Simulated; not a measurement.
# The 3-layer 1T-PtSe2 (AA) between two gates

Aim: screening and gap of the neutral 3-layer 1T-PtSe2 (AA) between oppositely charged gates.

Program: an electronic-structure code. Level of theory: plane-wave DFT, PBE-D3(BJ), built-in PAW, in the first sound run; inputs show where later runs differ. Results are calculated unless marked as measured.

This is a report of a sequence of runs, with most program output left out.

### 1. The structure

The cell holds 9 atoms: 6 Se and 3 Pt. Cell: a = 3.750 Å, b = 3.750 Å, c = 57.003 Å, α = 90.0°, β = 90.0°, γ = 120.0°. Regions: layer 1: 1T-PtSe2, 3 atoms (2 Se and 1 Pt); layer 2: 1T-PtSe2, 3 atoms (2 Se and 1 Pt); layer 3: 1T-PtSe2, 3 atoms (2 Se and 1 Pt). Vacuum lies along c.

### 2. Relaxing the slab

The starting cell is a guess, so the in-plane lattice and the atoms are relaxed first, with the slab cut off from its images along the normal.

input.yaml

```yaml
crystal:
  lattice:
    - [3.75, 0.0, 0.0]
    - [-1.875, 3.2475952642, 0.0]
    - [0.0, 0.0, 57.0031533873]
  atoms:
    - { symbol: Se, position: [0.6666666667, 0.3333333333, 0.3859435609] }
    - { symbol: Pt, position: [0.0, 0.0, 0.4058347218] }
    - { symbol: Se, position: [0.3333333333, 0.6666666667, 0.4257258827] }
    - { symbol: Se, position: [0.6666666667, 0.3333333333, 0.480108839] }
    - { symbol: Pt, position: [0.0, 0.0, 0.5] }
    - { symbol: Se, position: [0.3333333333, 0.6666666667, 0.519891161] }
    - { symbol: Se, position: [0.6666666667, 0.3333333333, 0.5742741173] }
    - { symbol: Pt, position: [0.0, 0.0, 0.5941652782] }
    - { symbol: Se, position: [0.3333333333, 0.6666666667, 0.6140564391] }
  periodic: [true, true, false]
kpoints:
  mp_grid: { grid: [12, 12, 1] }
hamiltonian:
  xc: pbe
  dispersion: d3bj
scf:
  occupations: { method: fermi_dirac, width: 0.05 }
  convergence: { dr2_threshold: 1.0e-09 }
relax:
  f_tol: 0.004
  max_steps: 90
  cell: {}
output:
  write_potential: true
  write_density: true
  volumetric_format: npy
```

The run is started by

```
$ dft run input.yaml --threads 4 --pin off --max-ram 16384MiB --backend cpu --events-out ev --progress --plain --runs-dir out
```

Wall time 3 min (4 threads of Arm Neoverse V1, shared host); peak memory 2.2 GiB; 12 min of CPU time.

The steps of the relaxation:

```
step  energy less that of the first step (eV)  largest force component (eV/Å)  volume (Å³)
   1                                   0.0000                          2.1668       694.21
   2                                  -1.0423                          0.2346       698.63
   3                                  -1.1334                          0.1285       685.01
   4                                  -1.1633                          0.0596       686.75
   5                                  -1.1685                          0.0157       692.74
   6                                  -1.1691                          0.0067       693.46
   7                                  -1.1692                          0.0012       693.36
  8*                                  -1.1691                          0.0012       693.36
```

Relaxation steps marked * repeat the geometry before them on a plane-wave basis chosen anew for their cell, so energy and pressure can jump there.

Forces are held to the 12 operations that the run works with; a distortion that breaks them can't arise in this run.

```csv
cell as run,before,after,change
a (Å),3.750,3.748,-0.1 %
b (Å),3.750,3.748,-0.1 %
```

The atoms that moved most (Å, along periodic axes as changes of fractional coordinates times the final cell, across vacuum about the mean position):

```
atom     dx     dy      dz  length
 Se3  0.000  0.000   0.625   0.625
 Se7  0.000  0.000  -0.625   0.625
 Pt2  0.000  0.000   0.477   0.477
 Pt8  0.000  0.000  -0.477   0.477
 Se1  0.000  0.000   0.296   0.296
 Se9  0.000  0.000  -0.296   0.296
 Se6  0.000  0.000   0.159   0.159
 Se4  0.000  0.000  -0.159   0.159
```

Numbers from this step:

```
energy at zero smearing : -70390.6379 eV
```

The lattice constant a goes from 3.750 to 3.748 Å.

### 3. Gated layer, displacement field 0, start network

The slab is cut off from its images along the normal. Two sheets of opposite charge stand for the gates, so the stack stays neutral in a displacement field; barriers ahead of the sheets keep electrons from leaking to them. The uncharged case sets the zero.

The cell differs from the one that the last finished run ended in (c 57.003 → 55.411 Å).

input.yaml

```yaml
crystal:
  lattice:
    - [3.7477105407, 0.0, 0.0]
    - [-1.8738552703, 3.2456125343, 0.0]
    - [0.0, 0.0, 55.4113209154]
  atoms:
    - { symbol: Se, position: [0.6666666667, 0.3333333333, 0.3880073538] }
    - { symbol: Pt, position: [0.0, 0.0, 0.4117419842] }
    - { symbol: Se, position: [0.3333333333, 0.6666666667, 0.4348668301] }
    - { symbol: Se, position: [0.6666666667, 0.3333333333, 0.4766758701] }
    - { symbol: Pt, position: [0.0, 0.0, 0.5] }
    - { symbol: Se, position: [0.3333333333, 0.6666666667, 0.5233241299] }
    - { symbol: Se, position: [0.6666666667, 0.3333333333, 0.5651331699] }
    - { symbol: Pt, position: [0.0, 0.0, 0.5882580158] }
    - { symbol: Se, position: [0.3333333333, 0.6666666667, 0.6119926462] }
  periodic: [true, true, false]
  symmetry: { detect: true }
kpoints:
  mp_grid: { grid: [24, 24, 1] }
  band_path:
    path: [[0, 0, 0], [0.5, 0, 0], [0.33333333, 0.33333333, 0], [0, 0, 0]]
    npoints: 16
hamiltonian:
  xc: pbe
  dispersion: d3bj
scf:
  occupations: { method: fermi_dirac, width: 0.02585 }
  convergence: { dr2_threshold: 1.0e-10 }
output:
  forces: true
  eigenvalues: true
  dos: { projected: true, e_range: [-3, 3], de: 0.01 }
  write_potential: true
  write_density: true
  volumetric_format: npy
  elf: true
external_charges:
  - { charge: 0, barrier: 10, axis: 3, height: 37.411, sigma: 0.25 }
  - { charge: 0, barrier: 10, axis: 3, height: 18.0, sigma: 0.25 }
```

The job ended after 4.6 min (4 threads; peak memory 3.5 GiB).

Numbers from this step:

```yaml
energy_at_zero_smearing: -70390.6343 eV
potential_beyond_the_upper_barrier_and_gate_less_the_barrier_from_the_fermi_level: 4.619 eV
```

Running mean over a fixed 2.5 Å (it still follows the layers) of the planar mean; beyond a gate it holds the 10 eV model barrier. Table of electron's electrostatic potential energy less the Fermi level by z:

z (Å), electron's electrostatic potential energy less the Fermi level (eV) and a bar from the least value:
```
        4       14.6 ##############################
        6       14.6 ##############################
        8       14.6 ##############################
       10       14.6 ##############################
       12       14.6 ##############################
       14       14.6 ##############################
       16       14.6 ##############################
       18        9.6 ########################
       20        2.6 ###############
       22       -7.4 ##
       24       -5.6 ####
       26       -2.9 ########
       28       -8.9 
       30       -1.7 #########
       32       -8.3 #
       34       -3.9 ######
       36        4.3 #################
       38       12.0 ###########################
       40       14.6 ##############################
       42       14.6 ##############################
       44       14.6 ##############################
       46       14.6 ##############################
       48       14.6 ##############################
       50       14.6 ##############################
```

The density of states has structure finer than the step of the table below, so its rows give means over 0.2 eV, whole bins alone (the curve runs from -3 to 1.99 eV). Peaks (eV: height): -2.19: 11.2, -2.14: 11.1, -2.07: 11.1, -1.89: 11.5, -1.59: 13.9, 0.83: 13.0, 1.48: 14.5.

Density of states against energy, zero at the Fermi level; means over each step:

| energy (eV) | density of states (states/eV a cell) |
| --- | --- |
| -2.8 | 6.23 |
| -2.6 | 7.61 |
| -2.4 | 7.83 |
| -2.2 | 9.00 |
| -2.0 | 8.14 |
| -1.8 | 7.92 |
| -1.6 | 7.64 |
| -1.4 | 8.02 |
| -1.2 | 5.31 |
| -1.0 | 2.33 |
| -0.8 | 1.96 |
| -0.6 | 1.43 |
| -0.4 | 1.05 |
| -0.2 | 0.580 |
| 0.0 | 1.47 |
| 0.2 | 5.51 |
| 0.4 | 3.05 |
| 0.6 | 4.78 |
| 0.8 | 8.59 |
| 1.0 | 7.30 |
| 1.2 | 6.18 |
| 1.4 | 7.07 |
| 1.6 | 7.26 |
| 1.8 | 7.53 |

Projected DOS per atom over height of the atomic layer and energy from the Fermi level. Layers: Se Pt Se Se Pt Se Se Pt Se from below.

Ten even steps from '_' (0.02 states/eV) to '@' (1.35 states/eV), each cell a mean:
```
::::==**==**==::::
====**%%++%%**====
++==****==****==++
**++**::::::**++**
##**##--::--##**##
******++++++******
----::--==--::----
--::..--==--..::--
--::..------..::--
__________________
______..__..______
..__....__....__..
..__..::__::..__..
--..::--..--::..--
@@--##--..--##--@@
%%==**++--++**==%%
**++++++==++++++**
******######******
%%##**********##%%
**##++==**==++##**
++##==++@@++==##++
--**--==##==--**--
```
Columns: height of the atomic layer (Å) from 21.5 to 33.9 (not evenly spaced); rows upwards: energy from the Fermi level (eV) from -2.98 to 1.97.

Electronic bands along the path, in eV, zero at the Fermi level:

```
  point  band 72  band 73  band 74  band 75  band 76  band 77  band 78  band 79
      Γ    -1.09    -1.09    -1.05     0.03     1.28     1.28     1.76     1.76
halfway    -1.48    -1.36    -1.33    -0.70     0.03     0.75     0.80     1.40
      M    -2.96    -2.76    -2.33    -1.59     0.72     0.88     1.30     1.49
halfway    -2.35    -2.16    -1.80    -1.64     0.35     0.70     0.86     1.10
      K    -2.18    -2.18    -1.86    -1.86     0.10     0.10     0.89     0.89
halfway    -1.61    -1.56    -1.22    -0.72     0.23     0.58     0.67     0.85
      Γ    -1.09    -1.09    -1.05     0.03     1.28     1.28     1.76     1.76
```

Valence density in the ca plane at fractional y = 0.000, with atoms of Pt within 0.2 Å of it. It is the smooth field of the valence electrons, not physical close to the nuclei.

Values in units of 1e0 e/Å³, 6 rows by 16 columns, each cell a mean:
```
0.0 0.0 0.0 0.0 0.0 0.0 0.0 0.4 5.8 2.8 0.1 0.0 0.5 6.3 2.2 0.1
0.0 0.0 0.0 0.0 0.0 0.0 0.1 0.3 0.8 0.5 0.2 0.1 0.3 0.8 0.4 0.1
0.0 0.0 0.0 0.0 0.0 0.0 0.1 0.3 0.2 0.3 0.3 0.2 0.3 0.2 0.3 0.2
0.0 0.0 0.0 0.0 0.0 0.0 0.1 0.3 0.3 0.3 0.2 0.2 0.3 0.3 0.3 0.2
0.0 0.0 0.0 0.0 0.0 0.0 0.0 0.3 1.7 0.9 0.1 0.1 0.3 1.9 0.7 0.1
0.0 0.0 0.0 0.0 0.0 0.0 0.0 0.4 7.6 3.8 0.1 0.0 0.6 8.3 2.9 0.1
```
Columns run along c (16.0 Å, from fractional 0.26 to 0.54 of the cell), rows up along a (3.7 Å). Atoms in or near the plane, at fractional coordinates: Pt at (0.41, 0.00), Pt at (0.50, 0.00).

Electrostatic potential energy in the ca plane at fractional y = 0.000, with atoms of Pt within 0.2 Å of it. With pseudopotentials it is smooth inside the atoms' cores, unlike the true potential.

Ten even steps from '0' (-71 eV) to '9' (10 eV), each cell a mean:
```
99999999999988888888861000578888887400026888
99999999999988888888875224688888888631257888
99999999999988888888887667788888888776678888
99999999999988888888778888877888877888887788
99999999999988888887778888777888877788887778
99999999999988888887778888777888877788887778
99999999999988888888887777888888888877778888
99999999999988888888876445788888888754567888
99999999999988888888873002588888887510047888
99999999999988888888861000478888887300026888
```
Columns run along c (16.0 Å, from fractional 0.26 to 0.54 of the cell; values clipped at the 3rd and 97th percentile), rows up along a (3.7 Å). Atoms in or near the plane, at fractional coordinates: Pt at (0.41, 0.00), Pt at (0.50, 0.00).

ELF in the ca plane at fractional y = 0.000, with atoms of Pt within 0.2 Å of it. It is the smooth field of the valence electrons, not physical close to the nuclei.

Ten even steps from '0' (0.00) to '9' (0.68), each cell a mean:
```
00000000000000000002358999642000124799985310
00000000000000000012345786443100134468754320
00000000000000001345654444565311356544445542
00000000000000024788875334787522688643357873
00000000000000136899985224788633798742368884
00000000000000125899985324788623688742368874
00000000000000013567764334676412477543456752
00000000000000000124444664443201244456544431
00000000000000000012347997542100124589864310
00000000000000000002369999742000135899995310
```
Columns run along c (16.0 Å, from fractional 0.26 to 0.54 of the cell), rows up along a (3.7 Å). Atoms in or near the plane, at fractional coordinates: Pt at (0.41, 0.00), Pt at (0.50, 0.00).

There is no gap.

### 4. Gated layer, displacement field 0.905 V/nm

Changes to input.yaml since step 3:

```diff
@@ -31,3 +31,2 @@
   eigenvalues: true
-  dos: { projected: true, e_range: [-3, 3], de: 0.01 }
   write_potential: true
@@ -35,5 +34,6 @@
   volumetric_format: npy
-  elf: true
 external_charges:
   - { charge: 0, barrier: 10, axis: 3, height: 37.411, sigma: 0.25 }
+  - { charge: -0.006082, axis: 3, height: 38.911, sigma: 0.5 }
   - { charge: 0, barrier: 10, axis: 3, height: 18.0, sigma: 0.25 }
+  - { charge: 0.006082, axis: 3, height: 16.5, sigma: 0.5 }
```

Wall time 5.1 min (4 threads); peak memory 3 GiB.

This step gave:

- energy at zero smearing: -70390.6322 eV
- potential beyond the upper barrier and gate, less the barrier, from the Fermi level: 4.985 eV

Electronic bands along the path, in eV, zero at the Fermi level:

| point | band 72 | band 73 | band 74 | band 75 | band 76 | band 77 | band 78 | band 79 |
| --- | --- | --- | --- | --- | --- | --- | --- | --- |
| Γ | -1.09 | -1.09 | -1.05 | 0.03 | 1.28 | 1.28 | 1.76 | 1.76 |
| halfway | -1.48 | -1.36 | -1.33 | -0.70 | 0.03 | 0.75 | 0.80 | 1.40 |
| M | -2.96 | -2.76 | -2.33 | -1.59 | 0.72 | 0.88 | 1.30 | 1.49 |
| halfway | -2.35 | -2.16 | -1.80 | -1.64 | 0.35 | 0.70 | 0.86 | 1.11 |
| K | -2.18 | -2.18 | -1.87 | -1.85 | 0.10 | 0.11 | 0.89 | 0.89 |
| halfway | -1.61 | -1.56 | -1.22 | -0.72 | 0.23 | 0.58 | 0.67 | 0.85 |
| Γ | -1.09 | -1.09 | -1.05 | 0.03 | 1.28 | 1.28 | 1.76 | 1.76 |

There is no gap.

Of the bands kept, 2 cross the Fermi level on this path.

### 5. Gated layer, displacement field 1.81 V/nm

Changes to input.yaml since step 4:

```diff
@@ -36,4 +36,4 @@
   - { charge: 0, barrier: 10, axis: 3, height: 37.411, sigma: 0.25 }
-  - { charge: -0.006082, axis: 3, height: 38.911, sigma: 0.5 }
+  - { charge: -0.012164, axis: 3, height: 38.911, sigma: 0.5 }
   - { charge: 0, barrier: 10, axis: 3, height: 18.0, sigma: 0.25 }
-  - { charge: 0.006082, axis: 3, height: 16.5, sigma: 0.5 }
+  - { charge: 0.012164, axis: 3, height: 16.5, sigma: 0.5 }
```

Elapsed: 5 min, on 4 threads; peak memory 3 GiB.

There is no gap.

### 6. Gated layer, displacement field 2.71 V/nm

Changes to input.yaml since step 5:

```diff
@@ -36,4 +36,4 @@
   - { charge: 0, barrier: 10, axis: 3, height: 37.411, sigma: 0.25 }
-  - { charge: -0.012164, axis: 3, height: 38.911, sigma: 0.5 }
+  - { charge: -0.018245, axis: 3, height: 38.911, sigma: 0.5 }
   - { charge: 0, barrier: 10, axis: 3, height: 18.0, sigma: 0.25 }
-  - { charge: 0.012164, axis: 3, height: 16.5, sigma: 0.5 }
+  - { charge: 0.018245, axis: 3, height: 16.5, sigma: 0.5 }
```

The job ended after 5 min (4 threads; peak memory 3 GiB; 20 min of CPU time).

Electronic bands along the path, in eV, zero at the Fermi level:

| point | band 72 | band 73 | band 74 | band 75 | band 76 | band 77 | band 78 | band 79 |
| --- | --- | --- | --- | --- | --- | --- | --- | --- |
| Γ | -1.08 | -1.08 | -1.05 | 0.03 | 1.28 | 1.28 | 1.76 | 1.76 |
| halfway | -1.48 | -1.35 | -1.32 | -0.70 | 0.03 | 0.75 | 0.80 | 1.40 |
| M | -2.94 | -2.75 | -2.32 | -1.58 | 0.71 | 0.88 | 1.30 | 1.50 |
| halfway | -2.36 | -2.15 | -1.80 | -1.64 | 0.35 | 0.69 | 0.86 | 1.11 |
| K | -2.18 | -2.18 | -1.88 | -1.84 | 0.08 | 0.12 | 0.89 | 0.89 |
| halfway | -1.62 | -1.55 | -1.22 | -0.72 | 0.22 | 0.58 | 0.66 | 0.86 |
| Γ | -1.08 | -1.08 | -1.05 | 0.03 | 1.28 | 1.28 | 1.76 | 1.76 |

There is no gap.

Of the bands kept, 2 cross the Fermi level on this path.

### 7. Gated layer, displacement field 3.62 V/nm

Changes to input.yaml since step 6:

```diff
@@ -31,2 +31,3 @@
   eigenvalues: true
+  dos: { projected: true, e_range: [-3, 3], de: 0.01 }
   write_potential: true
@@ -34,6 +35,7 @@
   volumetric_format: npy
+  elf: true
 external_charges:
   - { charge: 0, barrier: 10, axis: 3, height: 37.411, sigma: 0.25 }
-  - { charge: -0.018245, axis: 3, height: 38.911, sigma: 0.5 }
+  - { charge: -0.024327, axis: 3, height: 38.911, sigma: 0.5 }
   - { charge: 0, barrier: 10, axis: 3, height: 18.0, sigma: 0.25 }
-  - { charge: 0.018245, axis: 3, height: 16.5, sigma: 0.5 }
+  - { charge: 0.024327, axis: 3, height: 16.5, sigma: 0.5 }
```

The job ended after 5.2 min (4 threads; peak memory 3.5 GiB).

There is no gap.

### 8. Gated layer, displacement field -1.81 V/nm

Changes to input.yaml since step 7:

```diff
@@ -38,4 +38,4 @@
   - { charge: 0, barrier: 10, axis: 3, height: 37.411, sigma: 0.25 }
-  - { charge: -0.024327, axis: 3, height: 38.911, sigma: 0.5 }
+  - { charge: 0.012164, axis: 3, height: 38.911, sigma: 0.5 }
   - { charge: 0, barrier: 10, axis: 3, height: 18.0, sigma: 0.25 }
-  - { charge: 0.024327, axis: 3, height: 16.5, sigma: 0.5 }
+  - { charge: -0.012164, axis: 3, height: 16.5, sigma: 0.5 }
```

Elapsed: 5.2 min, on 4 threads; peak memory 3.5 GiB; 21 min of CPU time.

The density of states has structure finer than the step of the table below, so its rows give means over 0.2 eV, whole bins alone (the curve runs from -3 to 1.99 eV). Peaks (eV: height): -2.19: 11.3, -2.14: 11.1, -2.07: 11.2, -1.89: 11.6, -1.59: 12.3, 0.83: 13.0, 1.48: 14.7.

The density of states by energy, zero at the Fermi level; means over each step:

energy (eV), density of states (states/eV a cell) and a bar:
```
     -2.8        6.3 ####################
     -2.6        7.6 #########################
     -2.4        7.7 #########################
     -2.2        9.0 ##############################
     -2.0        8.1 ###########################
     -1.8        7.9 ##########################
     -1.6        7.6 #########################
     -1.4        7.9 ##########################
     -1.2        5.3 #################
     -1.0        2.4 #######
     -0.8        2.0 #####
     -0.6        1.4 ###
     -0.4        1.0 ##
     -0.2        0.6 
      0.0        1.5 ###
      0.2        5.5 ##################
      0.4        3.0 #########
      0.6        4.8 ###############
      0.8        8.6 ############################
      1.0        7.3 ########################
      1.2        6.2 ####################
      1.4        7.1 #######################
      1.6        7.3 ########################
      1.8        7.6 #########################
```

There is no gap.

### 9. The series together

This step: plane-wave DFT, PBE-D3(BJ), built-in PAW; response to a displacement field between two gates.

The potential behind each gate is read from every run and counted from the uncharged case.

Numbers from this step:

* electrostatic distance between the gates: 8.062 Å
* geometric distance between the gates: 22.41 Å

[end of part 1 of 2]

[Logs are printed without paths, hosts, clocks, repeated set-up lines and the standing remarks that a program may print on its own settings, such as how far it seeks lower states.]

[Hosts, paths, dates, database ids (printed as entryN), source tags and the programs' standing remarks are cut or masked in the printed files.]

[Maps of the electrostatic potential energy from the program leave out the sawtooth potential of an applied field or a dipole correction, so their vacuum need not be flat; planar profiles and work functions include it.]
